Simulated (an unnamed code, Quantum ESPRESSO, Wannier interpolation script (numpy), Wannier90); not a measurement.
# Turning the moments of 1 ML V on Ta(001), 1 substrate layers, part 2 of 2

Aim: see how the Hall vector of 1 ML V on Ta(001), 1 substrate layers follows the direction of the moments.

unnamed code; PBE, plane waves, spinors with spin–orbit coupling; Wannier interpolation.

So far. Step 4 (Berry-phase sums): On the meshes from coarse to fine the spin Hall component z:xy at 200 K reads -0.120, -0.108 and -0.106 (hbar/e) e²/h. The value is small, and the last step changes it by about 0.002. Step 5 (The state with spin–orbit coupling, the unnamed code): The run ends ferromagnetic, in the typed pattern.

### 6. Overlaps and projections

Level of this step: PBE plane-wave DFT on spinors with spin-orbit coupling, norm-conserving fully relativistic potentials; Wannier functions (unnamed code).

The Wannier step is made anew for this run.

Trial orbitals: Ta 6s, Ta 6p, Ta 5d, V 4s, V 4p and V 3d (36 spinor functions). The windows are counted from the Fermi energy of the run before: outer to 38.0 eV above it, frozen to 3.0 eV.

input.yaml reads:

```yaml
crystal:
  lattice:
    - [3.30256, 0.0, 0.0]
    - [0.0, 3.30256, 0.0]
    - [0.0, 0.0, 15.489875]
  atoms:
    - { symbol: Ta, position: [0.0, 0.0, 0.451908] }
    - { symbol: V, position: [0.5, 0.5, 0.548092], spin: 1.5, spin_axis: [1.0, 0.0, 0.0] }
kpoints:
  mp_grid: { grid: [6, 6, 1] }
scf:
  occupations: { method: fermi_dirac, width: 0.05 }
  n_extra_bands: 28
  max_iter: 120
  lower_state_search: "off"
hamiltonian:
  xc: pbe
  pseudopotentials: { kind: nc_fr }
magnetization:
  noncollinear: true
  spin_orbit: true
basis:
  ecutwfc: 910.0
checkpoint:
  read: ck
  post_process_only: true
output:
  wannier:
    kmesh: [4, 4, 1]
    projections:
      - { species: Ta, l: s, shell: 6 }
      - { species: Ta, l: p, shell: 6 }
      - { species: Ta, l: d, shell: 5 }
      - { species: V, l: s, shell: 4 }
      - { species: V, l: p, shell: 4 }
      - { species: V, l: d, shell: 3 }
    seedname: w
    disentanglement:
      window: [-5.14, 38.46]
      frozen_window: [-5.14, 3.46]
      conv_tol: 1.0e-07
      mix: 0.5
    minimise: true
    stability_check: false
    conv_tol: 1.0e-05
    max_iter: 1500
    write_tb: true
    ahc: { kmesh: [16, 16, 1], sigma_tolerance_s_per_cm: 50.0 }
```

The run is started by

```bash
$ dft run input.yaml --threads 4 --pin off --max-ram 9216MiB --backend cpu --events-out ev --progress --plain --runs-dir out
```

Numbers of over 12 decimals in the logs are rounded to 6 here.

Output:

```text
[...]
Ta: the file doesn't list 6p, so it is added from the neutral free atom
V: the file doesn't list 4p, so it is added from the neutral free atom
[...]
Crystal: 2 atoms, lattice volume = 168.947 Å³
Basis set: ecut = 910 eV, 10529 PW (Γ)
Bands: 54, of which v1, the nominal top of the filled ones, is band 26 counted from 1 (25 counted from 0)
Symmetry: 2 space group operations + 2 with time reversal
[...]
WARN: <dir> 100 periodic images of 96 elements of H(R) lie 4.88e-4 to 1.95e-3 Å beyond their element's nearest image, near the 9.77e-4 Å window within which an element is shared among its images; whether they share it moves the interpolated H(k) by 1.9e-2 eV (Frobenius norm, root mean square over the Brillouin zone); at the model's own mesh points H(k) does not change
[key lines of the parts left out:]
Magnetization: |M| = 1.5734 μB,  M = (+1.5734, +0.0000, +0.0000) μB
Free energy (F): -3779.498572 eV
Fermi energy:    0.463842 eV
```

The job ended after 4.8 min (4 threads of Intel Xeon Platinum 8375C at 2.90GHz (Ice Lake), shared host; peak memory 5.3 GiB; 18 min of CPU time).

This step gave:

```yaml
gauge_invariant_spread: 34.11 Å²
total_spread: 40.16 Å²
line_searches_of_the_spread: 1219
subspace_iterations: 2815
```

The run warns that some states missed the solver's threshold; the test on the path below shows whether that reached the model.

### 7. Berry-phase sums

The script again builds its own model from the overlaps and sums it.

berry.in reads:

```
seed = w
model = projections
fermi_energy = 0.46384
temperature = 200
threads = 4
electrons = 10
moments = -0.300 0.000 -0.000  1.791 -0.000 0.000
meshes = 48 48 1  104 104 1  160 160 1
reduce_mesh = true
outer_window = -5.14 38.38
frozen_window = -5.14 3.46
subspace_iterations = 15
spread_steps = 150
start = atomic
broadening = 0.05
plane = -0.5 -0.5 -0.0  1 0 0  0 1 0
plane_points = 61
node_window = 0.2
node_mesh = 14
tight_binding_limit = true
bands_file = bands.tsv
path = 0 0 0  0 0.5 0  0.5 0.5 0  0 0 0
check_window = 1.5
```

The run is started by

```bash
$ python berry.py berry.in
```

Output:

```text
Wannier interpolation of Berry-phase quantities

 bands 230, functions 36, k-points 16 (4 4 1), neighbours 6
 states in the outer window: 185 to 213; frozen: 20 to 22
 subspace: Omega_I = 35.6831 A^2 after 15 iterations; least singular value of the projections 1.09e-01; spread descent 150 steps; share on the trial orbitals 0.9561
 total spread 45.3940 A^2
   n      centre (A)                     spread (A^2)
   1   -0.0025    0.0089    7.7170     1.1883
   2    0.0029   -0.0056    7.7212     1.1903
   3   -0.4974    0.4707    6.3324     1.5496
   4    0.5176    0.4592    6.3206     1.5470
   5    0.5415    0.3435    6.1898     1.6175
   6   -0.5132    0.4430    6.2961     1.5656
[...]
sums are averaged over 4 operations of the point group (2 with time reversal)
 Fermi level of the model for 10 electrons at 200 K: 0.5296 eV (+66 meV from the typed one)

 bands on the path within 1.5 eV of the Fermi level: miss against the run's own, r.m.s. 10.1 meV, largest 58 meV (962 levels)
 model ready after 9 s

 anomalous Hall conductivity at the Fermi level (S/cm)
   mesh            T = 0: yz          zx          xy    |  T: yz          zx          xy       seconds   points summed
   48   48    1          5.6         0.0         0.0  |         1.8         0.0         0.0       1.4      2304
  104  104    1         -4.2         0.0         0.0  |         0.4         0.0         0.0       3.3      5824
  160  160    1          1.0         0.0         0.0  |         0.5         0.0         0.0       7.6     13440
 mesh 48 48 1: spin Hall z:xy x:yz y:zx     -53.7       6.6     -30.2; orbital    1215.8      94.1     587.6; Nernst   0.025   0.000   0.000
 mesh 104 104 1: spin Hall z:xy x:yz y:zx     -58.3       6.1     -30.3; orbital    1217.2      94.2     587.6; Nernst   0.014   0.000   0.000
 mesh 160 160 1: spin Hall z:xy x:yz y:zx     -57.9       6.2     -30.0; orbital    1217.4      94.2     587.8; Nernst   0.016   0.000   0.000
 without the off-diagonal position elements, mesh 104 104 1, at T:         1.7         0.0         0.0
 largest part removed by the averaging on the shifted mesh 48 48 1 (noise of model and mesh): ahc 1, shc 16, ohc 14

 at the Fermi level, T = 200 K: states below 10.000, density of states 1.811 /eV a cell
 anomalous Nernst conductivity yz zx xy (A/(m K)):     0.016     0.000     0.000
 plasma energies xx yy zz (eV):    1.846    1.892    0.000
 spin moment of the model (muB):    1.643    0.000    0.000
 orbital moment about the atoms (muB):   0.0242   0.0000   0.0000
 spin Hall conductivity ((hbar/e) S/cm); rows current, columns field
   x         0.0        0.0        0.0
             0.0        0.0        6.2
             0.0        6.5        0.0
   y         0.0        0.0        1.4
             0.0        0.0        0.0
           -30.0        0.0        0.0
   z         0.0      -57.9        0.0
            58.6        0.0        0.0
             0.0        0.0        0.0
 orbital (atom-centred) Hall conductivity ((hbar/e) S/cm); rows current, columns field
   x         0.0        0.0        0.0
             0.0        0.0       94.2
             0.0     -575.1        0.0
   y         0.0        0.0      -94.3
             0.0        0.0        0.0
           587.8        0.0        0.0
   z         0.0     1217.4        0.0
         -1181.1        0.0        0.0
             0.0        0.0        0.0
 Berry curvature dipole D_ab:   0.0000   0.0064   0.0000  -0.0069   0.0000   0.0000   0.0000   0.0000   0.0000

[...]
curvature map on 61 x 61 points: largest |Omega| x y z (A^2)       26.0       16.9       45.8

 touching points of neighbouring bands within 0.2 eV: 1 found (0 s; the search isn't exhaustive)
    k (fractional)              lower band  E-EF (eV)  Chern number
  -0.4994  -0.2332   0.0000       10       0.078 line or unresolved

 done after 26 s
```

Elapsed: 26 s, on 4 threads; peak memory 0.42 GiB.

Counting electrons on the dense mesh moves the Fermi energy by +66 meV from the typed one; the mesh and smearing of the self-consistent run and the miss of the model all enter. All sums of the script use the moved value.

The model follows the run's bands within 1.5 eV of the Fermi energy to 10 meV r.m.s. and 58 meV at worst, inside the 50 and 400 meV that were set as limits.

The magnetic point group allows no Hall current in the plane, so the Hall and Nernst sums vanish at every filling.

### 8. The runs together

```tsv
run	Hall conductance, xy (e²/h)	miss along the path near the Fermi energy, r.m.s. (eV)
spin along (0.00, 0.00, 1.00)	-0.437	0.0239
spin along (1.00, 0.00, 0.00)	0	0.0101
```

### 9. What came out

| Quantity | Value |
| --- | --- |
| Hall conductance, xy, spin along (0.00, 0.00, 1.00) | -0.437 e²/h |
| Hall conductance, xy, spin along (1.00, 0.00, 0.00) | 0 e²/h |

The sheet's Hall conductance is -0.437 e²/h with the spin along the normal and 0 e²/h with it in the plane, where the symmetry of this direction forbids it at every filling. Some of the Wannier steps also ran the program's own minimisation, which adds to their cost and isn't used in the sums. The free energy is lowest for spin along (0.00, 0.00, 1.00), by 1.7 meV a cell; on these meshes that difference is a rough guide at best. Only the intrinsic part is computed; wherever there are carriers, scattering adds side-jump and skew parts of either sign. The typed magnetic state was kept; it was not shown to be the lowest, and a real sample may order otherwise. The atoms were not relaxed.

[Logs and program files are shortened in this print: banners, set-up blocks, solver, clock and traceback lines can be left out without a mark of their own.]

[Logs are printed without paths, hosts, clocks, repeated set-up lines and the standing remarks that a program may print on its own settings, such as how far it seeks lower states.]

[Hosts, paths, dates, database ids (printed as entryN), source tags and the programs' standing remarks are cut or masked in the printed files.]

[Where a cell is said to come from a database of computed structures, the database is the Materials Project.]

[Lattice constants of own cells that a recipe calls measured were typed without a cited source.]

[This study's Quantum ESPRESSO runs used version 7.5.]
